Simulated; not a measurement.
## The perfect zigzag TaS2 nanoribbon (N = 6, bare edges)

Aim: is the zigzag TaS2 nanoribbon (N = 6, bare edges) a metal or a semiconductor?

Calculated with an electronic-structure code; DFT PBE, plane waves, PAW; relaxation of a wire's period, in the first sound run; inputs show where later runs differ.

**1. Starting point**

The cell holds 18 atoms: 6 Ta and 12 S. Its edges and angles: a = 22.427 Å, b = 10.140 Å, c = 3.340 Å, α = 90.0°, β = 90.0°, γ = 90.0°. Vacuum lies along a and b. The structure's axis is c.

**2. Relaxing the period**

Band widths follow the bond lengths, so the wire is relaxed first. The atoms and the third cell vector are free; the box across stays fixed as vacuum. Moments are seeded so that a magnetic state can form if it lies lower. A Fermi-Dirac smearing is set since the result may be a metal. The pressure printed is a third of the stress's trace over the whole box, vacuum included; only the stress along the axis is relaxed.

The input, input.yaml:

```yaml
crystal:
  lattice:
    - [22.427, 0.0, 0.0]
    - [0.0, 10.14, 0.0]
    - [0.0, 0.0, 3.34]
  atoms:
    - { symbol: Ta, position: [0.15606189, 0.5, 0.0], spin: 0.6 }
    - { symbol: S, position: [0.328028706, 0.654832347, 0.0] }
    - { symbol: S, position: [0.328028706, 0.345167653, 0.0] }
    - { symbol: Ta, position: [0.414012115, 0.5, 0.0] }
    - { symbol: S, position: [0.585978931, 0.654832347, 0.0] }
    - { symbol: S, position: [0.585978931, 0.345167653, 0.0] }
    - { symbol: Ta, position: [0.67196234, 0.5, 0.0] }
    - { symbol: S, position: [0.843929156, 0.654832347, 0.0] }
    - { symbol: S, position: [0.843929156, 0.345167653, 0.0] }
    - { symbol: S, position: [0.199053594, 0.654832347, 0.5] }
    - { symbol: S, position: [0.199053594, 0.345167653, 0.5] }
    - { symbol: Ta, position: [0.285037002, 0.5, 0.5] }
    - { symbol: S, position: [0.457003819, 0.654832347, 0.5] }
    - { symbol: S, position: [0.457003819, 0.345167653, 0.5] }
    - { symbol: Ta, position: [0.542987227, 0.5, 0.5] }
    - { symbol: S, position: [0.714954044, 0.654832347, 0.5] }
    - { symbol: S, position: [0.714954044, 0.345167653, 0.5] }
    - { symbol: Ta, position: [0.800937452, 0.5, 0.5], spin: 0.6 }
magnetization:
  spin_polarized: true
kpoints:
  mp_grid: { grid: [1, 1, 24] }
scf:
  occupations: { method: fermi_dirac, width: 0.05 }
hamiltonian:
  xc: pbe
relax:
  cell: { fix: [a, b, alpha, beta, gamma] }
  max_steps: 60
```

Launch:

```bash
> dft run input.yaml --threads 4 --pin off --max-ram 16384MiB --backend cpu --events-out ev --progress --plain --runs-dir out
```

Numbers of over 12 decimals in the logs are rounded to 6 here.

What it wrote:

```text
Engine: dft, aarch64-unknown-linux-gnu
Pseudopotentials: kind: paw
Pseudopotential: Ta, paw, valence charge 13, recommended cutoff 420 eV (normal), Ta.paw
Pseudopotential: S, paw, valence charge 6, recommended cutoff 420 eV (normal), S.paw
Functional definition: PBE
  parameter kappa = 0.804
  parameter beta = 0.066725
  exchange = pbe_x(kappa = kappa, mu = beta*pi^2/3)
  correlation = pbe_c(beta = beta)
Crystal: 18 atoms, lattice volume = 759.549 Å³
Basis set: ecut = 420 eV, 14933 PW (Γ), exchange–correlation on 300×144×48 points (8 copies of the dense FFT grid, shifted against one another)
Bands: 94, of which v1, the nominal top of the filled ones, is band 75 counted from 1 (74 counted from 0)
Symmetry: 4 space group operations
Space group: Pmm2 (ITA 25), of the structure as read, at distance tolerance 9.1e-5 Å
Magnetic group: BNS 25.57 (UNI 155), of the structure as read, at distance tolerance 9.1e-5 Å
k-points: 13 of 24
Non-local potential: Ta, projectors of the file, l = 0: 3, l = 1: 2, l = 2: 2, l = 3: 1
Non-local potential: S, projectors of the file, l = 0: 2, l = 1: 2, l = 2: 2
PAW form: soft (Blöchl's): semilocal exchange-correlation on the pseudo side does not see the compensation charge
PAW one-centre angular grid: Ta, 590 points (default); XC on 64 Gauss nodes
PAW one-centre angular grid: S, 110 points (default); XC on 64 Gauss nodes
Initial density: superposition of atomic densities (neutral atoms: chi_scale 0, normalization atom)
Starting moments: Σ|m| = 1.2 μB on 2 of 18 sites
Initial wavefunctions: pseudopotential atomic-orbital guess
Functional: x = pbe(κ = 0.804, μ = 0.219515), c = pbe(β = 0.066725)
SCF iter   1: F=—  HF=-70438.592489 eV  |F-HF|=—  |Δ(HF+E_count)|=         —  Δρ=1.93e-2 (↑1.93e-2 ↓1.82e-2)  dr2=3.21e1  dr2_m=3.65e-2  M=0.678 μB ∫|m|=0.932 μB  β_m=0.30  ethr=3.10e-3  ⟨swp⟩=8.2  Hψ=10861  notcnv=0  defer=103
Mixer restart at iter 1: flushing history
preconditioner: auto → LDOS  [metal: Δε(μ)=0.008 eV  Ē_g=8.325 eV  σ=0.050 eV  W_gap=0.04  n_scr=114 (ndim 8)  ℏωp=13.6 eV  f_vac=0.457  D(μ)=10.49/eV (n_scr^D=46)]
spin=Collinear: LDOS preconditioning applied to the charge; magnetization (m = ρ↑ − ρ↓) channel mixes plain (no charge-response kernel on spin).
SCF iter   2: F=—  HF=-70434.573639 eV  |F-HF|=—  |Δ(HF+E_count)|=    4.02e0  Δρ=1.21e-2 (↑1.21e-2 ↓1.16e-2)  dr2=1.11e1  dr2_m=1.75e-2  M=0.634 μB ∫|m|=0.908 μB  β_m=0.47  ethr=3.10e-3  ⟨swp⟩=3.0  Hψ=4295  notcnv=0  defer=278
SCF iter   3: F=—  HF=-70433.443650 eV  |F-HF|=—  |Δ(HF+E_count)|=    1.13e0  Δρ=7.80e-3 (↑7.80e-3 ↓7.72e-3)  dr2=1.29e1  dr2_m=5.63e-3  M=0.498 μB ∫|m|=0.793 μB  β_m=0.53  ethr=3.10e-3  ⟨swp⟩=3.4  Hψ=3857  notcnv=0  defer=278
SCF iter   4: F=—  HF=-70433.284515 eV  |F-HF|=—  |Δ(HF+E_count)|=   1.59e-1  Δρ=4.66e-3 (↑4.66e-3 ↓4.46e-3)  dr2=3.77e0  dr2_m=4.50e-3  M=0.625 μB ∫|m|=0.887 μB  β_m=0.74  ethr=3.10e-3  ⟨swp⟩=3.0  Hψ=2998  notcnv=0  defer=222
SCF iter   5: F=—  HF=-70433.272252 eV  |F-HF|=—  |Δ(HF+E_count)|=   1.23e-2  Δρ=2.01e-3 (↑2.01e-3 ↓1.90e-3)  dr2=7.23e-1  dr2_m=2.39e-3  M=0.803 μB ∫|m|=1.117 μB  β_m=0.69  ethr=2.52e-3  ⟨swp⟩=1.7  Hψ=2473  notcnv=0  defer=224
SCF iter   6: F=—  HF=-70433.247855 eV  |F-HF|=—  |Δ(HF+E_count)|=   2.44e-2  Δρ=1.04e-3 (↑7.81e-4 ↓1.04e-3)  dr2=1.39e-1  dr2_m=1.88e-3  M=0.893 μB ∫|m|=1.284 μB  β_m=0.84  ethr=4.82e-4  ⟨swp⟩=2.4  Hψ=2713  notcnv=0  defer=225
SCF iter   7: F=—  HF=-70433.251603 eV  |F-HF|=—  |Δ(HF+E_count)|=         —  Δρ=1.03e-3 (↑1.03e-3 ↓7.77e-4)  dr2=1.57e-2  dr2_m=5.09e-3  M=1.127 μB ∫|m|=1.656 μB  β_m=0.84  ethr=9.24e-5  ⟨swp⟩=2.5  Hψ=3043  notcnv=0  defer=222
SCF iter   8: F=—  HF=-70433.298182 eV  |F-HF|=—  |Δ(HF+E_count)|=         —  Δρ=2.30e-3 (↑1.75e-3 ↓2.30e-3)  dr2=4.30e-2  dr2_m=2.80e-2  M=1.607 μB ∫|m|=2.210 μB  β_m=0.84  ethr=1.04e-5  ⟨swp⟩=2.0  Hψ=3832  notcnv=0  defer=223
SCF iter   9: F=—  HF=-70433.298374 eV  |F-HF|=—  |Δ(HF+E_count)|=   1.93e-4  Δρ=1.36e-3 (↑7.01e-4 ↓1.36e-3)  dr2=6.55e-2  dr2_m=6.15e-3  M=1.790 μB ∫|m|=2.450 μB  β_m=0.92  ethr=1.04e-5  ⟨swp⟩=2.8  Hψ=3879  notcnv=0  defer=224
SCF iter  10: F=—  HF=-70433.299885 eV  |F-HF|=—  |Δ(HF+E_count)|=   1.51e-3  Δρ=7.85e-4 (↑7.85e-4 ↓5.84e-4)  dr2=1.03e-1  dr2_m=5.00e-4  M=2.027 μB ∫|m|=2.787 μB  β_m=0.96  ethr=1.04e-5  ⟨swp⟩=2.8  Hψ=4006  notcnv=0  defer=226
SCF iter  11: F=—  HF=-70433.303223 eV  |F-HF|=—  |Δ(HF+E_count)|=   3.34e-3  Δρ=6.45e-4 (↑6.45e-4 ↓4.50e-4)  dr2=6.56e-2  dr2_m=3.45e-4  M=2.106 μB ∫|m|=2.907 μB  β_m=0.93  ethr=1.04e-5  ⟨swp⟩=2.1  Hψ=3224  notcnv=0  defer=227
SCF iter  12: F=—  HF=-70433.304965 eV  |F-HF|=—  |Δ(HF+E_count)|=   1.74e-3  Δρ=3.70e-4 (↑3.70e-4 ↓2.68e-4)  dr2=2.04e-2  dr2_m=1.53e-4  M=2.184 μB ∫|m|=3.050 μB  β_m=0.80  ethr=1.04e-5  ⟨swp⟩=2.0  Hψ=3504  notcnv=0  defer=227
SCF iter  13: F=—  HF=-70433.306152 eV  |F-HF|=—  |Δ(HF+E_count)|=         —  Δρ=1.56e-4 (↑1.17e-4 ↓1.56e-4)  dr2=3.72e-3  dr2_m=5.55e-5  M=2.202 μB ∫|m|=3.094 μB  β_m=0.80  ethr=1.04e-5  ⟨swp⟩=1.7  Hψ=3007  notcnv=0  defer=227
SCF iter  14: F=—  HF=-70433.306418 eV  |F-HF|=—  |Δ(HF+E_count)|=   2.66e-4  Δρ=8.75e-5 (↑8.75e-5 ↓6.14e-5)  dr2=1.71e-4  dr2_m=3.38e-5  M=2.197 μB ∫|m|=3.102 μB  β_m=0.90  ethr=2.48e-6  ⟨swp⟩=1.9  Hψ=2705  notcnv=0  defer=227
SCF iter  15: F=—  HF=-70433.306540 eV  |F-HF|=—  |Δ(HF+E_count)|=   1.22e-4  Δρ=5.06e-5 (↑4.59e-5 ↓5.06e-5)  dr2=8.62e-5  dr2_m=1.18e-5  M=2.189 μB ∫|m|=3.093 μB  β_m=0.86  ethr=1.14e-7  ⟨swp⟩=2.0  Hψ=4083  notcnv=0  defer=227
SCF iter  16: F=—  HF=-70433.306581 eV  |F-HF|=—  |Δ(HF+E_count)|=   4.10e-5  Δρ=3.48e-5 (↑3.48e-5 ↓2.56e-5)  dr2=5.21e-5  dr2_m=4.23e-6  M=2.185 μB ∫|m|=3.090 μB  β_m=0.81  ethr=5.74e-8  ⟨swp⟩=2.7  Hψ=4321  notcnv=0  defer=227
SCF iter  17: F=—  HF=-70433.306588 eV  |F-HF|=—  |Δ(HF+E_count)|=   6.75e-6  Δρ=1.60e-5 (↑1.49e-5 ↓1.60e-5)  dr2=6.41e-6  dr2_m=1.36e-6  M=2.181 μB ∫|m|=3.082 μB  β_m=0.85  ethr=3.48e-8  ⟨swp⟩=2.0  Hψ=3467  notcnv=0  defer=227
SCF iter  18: F=—  HF=-70433.306592 eV  |F-HF|=—  |Δ(HF+E_count)|=   4.19e-6  Δρ=9.93e-6 (↑9.93e-6 ↓9.23e-6)  dr2=1.35e-6  dr2_m=5.53e-7  M=2.177 μB ∫|m|=3.076 μB  β_m=0.87  ethr=4.27e-9  ⟨swp⟩=2.1  Hψ=4361  notcnv=0  defer=227
SCF iter  19: F=—  HF=-70433.306594 eV  |F-HF|=—  |Δ(HF+E_count)|=   1.91e-6  Δρ=6.54e-6 (↑6.50e-6 ↓6.54e-6)  dr2=4.46e-7  dr2_m=2.65e-7  M=2.175 μB ∫|m|=3.075 μB  β_m=0.91  ethr=9.02e-10  ⟨swp⟩=3.0  Hψ=4732  notcnv=0  defer=227
[...]
relax step   8: F+E_penalty+E_count = -70434.07653241 eV  Δ(F+E_penalty+E_count) = -5.127e-5 eV  max|allowed force component| = 1.863e-2 eV/Å  Δτ_max = 0.0051 Å  P = +0.007 GPa  Ω = 752.915 Å³  energy of the carried Pulay correction = +4.543e-4 eV  fix = [a, b, alpha, beta, gamma]  reactions: a -0.052, b +0.075 GPa  (15 SCF iters, dr2 threshold 6.20e-8 eV, accepted)
[...]
relax step   9: F+E_penalty+E_count = -70434.07658096 eV  Δ(F+E_penalty+E_count) = -4.855e-5 eV  max|allowed force component| = 8.228e-3 eV/Å  Δτ_max = 0.0016 Å  P = +0.004 GPa  Ω = 752.891 Å³  energy of the carried Pulay correction = +4.560e-4 eV  fix = [a, b, alpha, beta, gamma]  reactions: a -0.064, b +0.075 GPa  (12 SCF iters, dr2 threshold 2.17e-8 eV, accepted)
Initial wavefunctions: pseudopotential atomic-orbital guess (no wavefunctions were taken with the density)
iter 1 solved again at ethr=1.93e-7 eV; its pass at ethr=3.10e-3 eV (dr2=2.89e-4 eV) is discarded
SCF iter   1: F=—  HF=-70434.075975 eV  |F-HF|=—  |Δ(HF+E_count)|=         —  Δρ=3.95e-6 (↑3.95e-6 ↓3.91e-6)  dr2=5.68e-8  dr2_m=5.09e-10  M=1.404 μB ∫|m|=1.496 μB  β_m=0.65  ethr=1.93e-7  ⟨swp⟩=4.1  Hψ=19243  notcnv=0
eigensolver tolerance schedule: the retry pair's looser diagonalisation over-reported the residual by 5080.82 of it (diagonalisation noise at 0.46 of the residual, at the tolerance the schedule requests for it); recorded, not acted on — ethr = c·dr2/N_el stays at c = 1.0e-1
preconditioner: auto → LDOS  [metal: Δε(μ)=0.010 eV  Ē_g=7.765 eV  σ=0.050 eV  W_gap=0.05  n_scr=68 (ndim 8)  ℏωp=13.7 eV  f_vac=0.478  D(μ)=13.42/eV (n_scr^D=56)]
spin=Collinear: LDOS preconditioning applied to the charge; magnetization (m = ρ↑ − ρ↓) channel mixes plain (no charge-response kernel on spin).
SCF iter   2: F=—  HF=-70434.076160 eV  |F-HF|=—  |Δ(HF+E_count)|=   1.85e-4  Δρ=1.40e-6 (↑1.40e-6 ↓1.38e-6)  dr2=9.64e-9  dr2_m=3.52e-10  M=1.404 μB ∫|m|=1.496 μB  β_m=0.60  ethr=3.79e-11  ⟨swp⟩=3.7  Hψ=6596  notcnv=0
SCF iter   3: F=—  HF=-70434.076160 eV  |F-HF|=—  |Δ(HF+E_count)|=   1.13e-8  Δρ=4.56e-7 (↑4.56e-7 ↓4.54e-7)  dr2=1.31e-9  dr2_m=2.75e-10  M=1.404 μB ∫|m|=1.496 μB  β_m=0.66  ethr=6.42e-12  ⟨swp⟩=2.2  Hψ=4319  notcnv=0
SCF iter   4: F=-70434.076160 eV  HF=-70434.076160 eV  |F-HF|=2.91e-11  |Δ(HF+E_count)|=   1.50e-9  Δρ=1.40e-7 (↑1.40e-7 ↓1.22e-7)  dr2=1.60e-10  dr2_m=8.86e-11  M=1.404 μB ∫|m|=1.496 μB  ethr=1.00e-12  ⟨swp⟩=3.0  Hψ=9931  notcnv=0
SCF 10 converged in 4 iterations: F = -70434.076160 eV  dr2 = 1.60e-10
relax step  10: F+E_penalty+E_count = -70434.07616015 eV  Δ(F+E_penalty+E_count) = +4.208e-4 eV  max|allowed force component| = 8.234e-3 eV/Å  Δτ_max = 0.0000 Å  P = +0.003 GPa  Ω = 752.891 Å³  fix = [a, b, alpha, beta, gamma]  reactions: a -0.064, b +0.076 GPa  stress off target by 2.13e-3 GPa on what of the cell is left free  SCF on the basis re-selected at this cell (its energy is not comparable with the rows above)  (4 SCF iters)
basis re-selected at this cell: Δ(F+E_penalty+E_count) = +4.208e-4 eV, ΔP = -0.000 GPa vs the last step (what re-selecting the basis moved, of the pressure what is left beyond the Pulay correction that the steps carried, after the strain that the cell walked since its last selection, with what the two solves' SCF thresholds leave and, on support functions, any second-order correction that the steps lacked; it is no m [...]
SCF converged after 4 iterations
Magnetization: 1.4038 μB (75.7019 up, 74.2981 down)
Absolute magnetization: 1.4968 μB (∫|ρ↑−ρ↓|, with the PAW one-centre terms)
Spin contamination: 0.0621 ħ² per cell (⟨S²⟩ above its minimum at these occupations)
Per-site moments (μB) at R_I (Å): [(0.048277, 0.998630), (0.0021402, 1.019535), (0.0021402, 1.019535), (0.011985, 1.019535), (0.012084, 1.018801), (0.012084, 1.018801), (0.126101, 1.018801), (0.223813, 1.004971), (0.223813, 1.004971), (0.00242766, 0.998630), (0.00242766, 0.998630), (-0.00400095, 1.026170), (0.00585114, 1.024448), (0.00585114, 1.024448), (0.071337, 1.019248), (0.021393, 1.028316), (0.021393, 1.028316), (0.039357, 1.004971)]
Free energy (F): -70434.076160 eV
Harris-Foulkes:  -70434.076160 eV  (|F-HF|=2.91e-11)
Internal energy: -70433.968174 eV  (E = F + TS)
E sigma→0 (E₀):  -70434.022167 eV
Entropy (-TS):   -0.107986 eV (-5.999 meV/atom)
Fermi energy:    1.639545 eV
--- Per-component energies (eV) ---
  E_band       = -2352.951051
  E_kinetic    = 3471.689485
  E_local      = -36648.066943  (includes V_loc(G=0)·N_el)
  E_nonlocal   = 427.131320
  E_hartree    = 16701.553758
  E_xc         = -2473.542722
  E_vxc        = -2269.619569  (∫ρ·V_xc dr)
  E_paw        = -57582.742934  (= ΣΔE_a)
  E_vpaw       = -737.193340  (= ΣTr[D̂ρ^β])
  E_aug_tail   = 0.000904  (compensation charges beyond the density's cutoff)
  E_ewald      = 5670.008957
  E_smearing   = -0.107986  (= −TS)
  E_closure    = 0.000000  (closes the sum)
  Σ components = -70434.076160   (vs F -70434.076160, Δ=0.00e0)
--- Forces (eV/Å), atoms counted from 1 ---
  atom   1  Ta    -0.00232331     0.00000000    -0.00000000
  atom   2  S     -0.00025629     0.00017095    -0.00000000
  atom   3  S     -0.00025629    -0.00017095     0.00000000
  atom   4  Ta     0.00058968     0.00000000    -0.00000000
  atom   5  S     -0.00057565     0.00081361    -0.00000000
  atom   6  S     -0.00057565    -0.00081361     0.00000000
  atom   7  Ta    -0.00229543     0.00000000    -0.00000000
  atom   8  S      0.00200215    -0.00254369     0.00000000
  atom   9  S      0.00200215     0.00254369    -0.00000000
  atom  10  S      0.00115561    -0.00099990     0.00000000
  atom  11  S      0.00115561     0.00099990    -0.00000000
  atom  12  Ta     0.00025788    -0.00000000    -0.00000000
  atom  13  S     -0.00100231     0.00038155    -0.00000000
  atom  14  S     -0.00100231    -0.00038155     0.00000000
  atom  15  Ta     0.00412692     0.00000000    -0.00000000
  atom  16  S      0.00262201     0.00185479    -0.00000000
  atom  17  S      0.00262201    -0.00185479     0.00000000
  atom  18  Ta    -0.00823342     0.00000000     0.00000000
  max |Σ_I F_I| component: 1.34e-5 eV/Å
--- Stress (GPa, compression-positive) ---
       -0.064003      -0.000000      -0.000000
       -0.000000       0.075583      -0.000000
       -0.000000      -0.000000      -0.002134
  P = ⅓ Tr σ = 0.0031 GPa (0.031 kbar)
--- Relaxed structure (9 steps of the walk, 7 accepted, 1 SCFs on fresh bases) ---
  F+E_penalty+E_count = -70434.07616015 eV   max|allowed force component| = 8.234e-3 eV/Å   (the final SCF, on the basis selected at the relaxed cell)
  cell:  # Å, volume = 752.8910 Å³
    - [22.427, 0, 0]
    - [0, 10.14, 0]
    - [0, 0, 3.310724]
  atoms:
    - { symbol: Ta, position: [0.171675, 0.5, 0] }
    - { symbol: S, position: [0.326102, 0.655751, 1.5481663624349407e-19] }
    - { symbol: S, position: [0.326102, 0.344249, -1.5481663624349281e-19] }
    - { symbol: Ta, position: [0.410875, 0.5, 0] }
    - { symbol: S, position: [0.584929, 0.656535, 2.868968989558538e-19] }
    - { symbol: S, position: [0.584929, 0.343465, -2.8689689895585316e-19] }
    - { symbol: Ta, position: [0.669302, 0.5, 0] }
    - { symbol: S, position: [0.846855, 0.648113, -1.1324495103263831e-18] }
    - { symbol: S, position: [0.846855, 0.351887, 1.13244951032638e-18] }
    - { symbol: S, position: [0.193174, 0.667599, 0.500000] }
    - { symbol: S, position: [0.193174, 0.332401, 0.500000] }
    - { symbol: Ta, position: [0.282548, 0.5, 0.500000] }
    - { symbol: S, position: [0.456502, 0.652159, 0.500000] }
    - { symbol: S, position: [0.456502, 0.347841, 0.500000] }
    - { symbol: Ta, position: [0.543922, 0.5, 0.500000] }
    - { symbol: S, position: [0.715909, 0.652197, 0.500000] }
    - { symbol: S, position: [0.715909, 0.347803, 0.500000] }
    - { symbol: Ta, position: [0.803631, 0.5, 0.500000] }
```

Wall time 21 min (4 threads of Arm Neoverse V1, shared host); peak memory 2.6 GiB.

The steps of the relaxation:

| step | energy less that of the first step (eV) | largest force component (eV/Å) | pressure (GPa) | volume (Å³) |
| --- | --- | --- | --- | --- |
| 1 | 0.0000 | 2.8488 | -1.04 | 759.55 |
| 2 | -0.6094 | 1.0097 | 0.03 | 756.07 |
| 3 | -0.7083 | 0.7689 | 0.18 | 751.19 |
| 4 | -0.6540 | 0.9944 | -0.30 | 755.35 |
| 5 | -0.7626 | 0.1491 | -0.03 | 752.48 |
| 6 | -0.7323 | 0.5050 | 0.04 | 753.39 |
| 7 | -0.7699 | 0.0315 | 0.00 | 752.76 |
| 8 | -0.7699 | 0.0186 | 0.01 | 752.92 |
| 9 | -0.7700 | 0.0082 | 0.00 | 752.89 |
| 10* | -0.7696 | 0.0082 | 0.00 | 752.89 |

Relaxation steps marked * repeat the geometry before them on a plane-wave basis chosen anew for their cell, so energy and pressure can jump there. Relaxation steps 4, 6 were tried and not accepted.

Forces are held to the 4 operations that the run works with; a distortion that breaks them can't arise in this run.

| cell as run | before | after | change |
| --- | --- | --- | --- |
| c (Å) | 3.340 | 3.311 | -0.9 % |

The atoms that moved most (Å, along periodic axes as changes of fractional coordinates times the final cell, across vacuum about the mean position):

| atom | dx | dy | dz | length |
| --- | --- | --- | --- | --- |
| Ta1 | 0.350 | 0.000 | 0.000 | 0.350 |
| S10 | -0.132 | 0.129 | 0.000 | 0.185 |
| S11 | -0.132 | -0.129 | 0.000 | 0.185 |
| S9 | 0.066 | 0.068 | 0.000 | 0.095 |
| S8 | 0.066 | -0.068 | 0.000 | 0.095 |
| Ta4 | -0.070 | 0.000 | 0.000 | 0.070 |
| Ta18 | 0.060 | 0.000 | 0.000 | 0.060 |
| Ta7 | -0.060 | 0.000 | 0.000 | 0.060 |

Numbers from this step:

```yaml
energy_at_zero_smearing: -70434.0222 eV
total_moment: 1.404 μB
absolute_moment: 1.497 μB
cell_length_along_the_wire: 3.311 Å
```

Site moment by atom:

| atom | site moment (μB) |
| --- | --- |
| Ta1 | 0.048 |
| S2 | 0.002 |
| S3 | 0.002 |
| Ta4 | 0.012 |
| S5 | 0.012 |
| S6 | 0.012 |
| Ta7 | 0.126 |
| S8 | 0.224 |
| S9 | 0.224 |
| S10 | 0.002 |
| S11 | 0.002 |
| Ta12 | -0.004 |
| S13 | 0.006 |
| S14 | 0.006 |
| Ta15 | 0.071 |
| S16 | 0.021 |
| S17 | 0.021 |
| Ta18 | 0.039 |

The cell's length comes to 3.311 Å with an absolute moment of 1.50 μB a cell.

(Part 1 of 4 ends here.)

[Logs are printed without paths, hosts, clocks, repeated set-up lines and the standing remarks that a program may print on its own settings, such as how far it seeks lower states.]

[Hosts, paths, dates, database ids (printed as entryN), source tags and the programs' standing remarks are cut or masked in the printed files.]
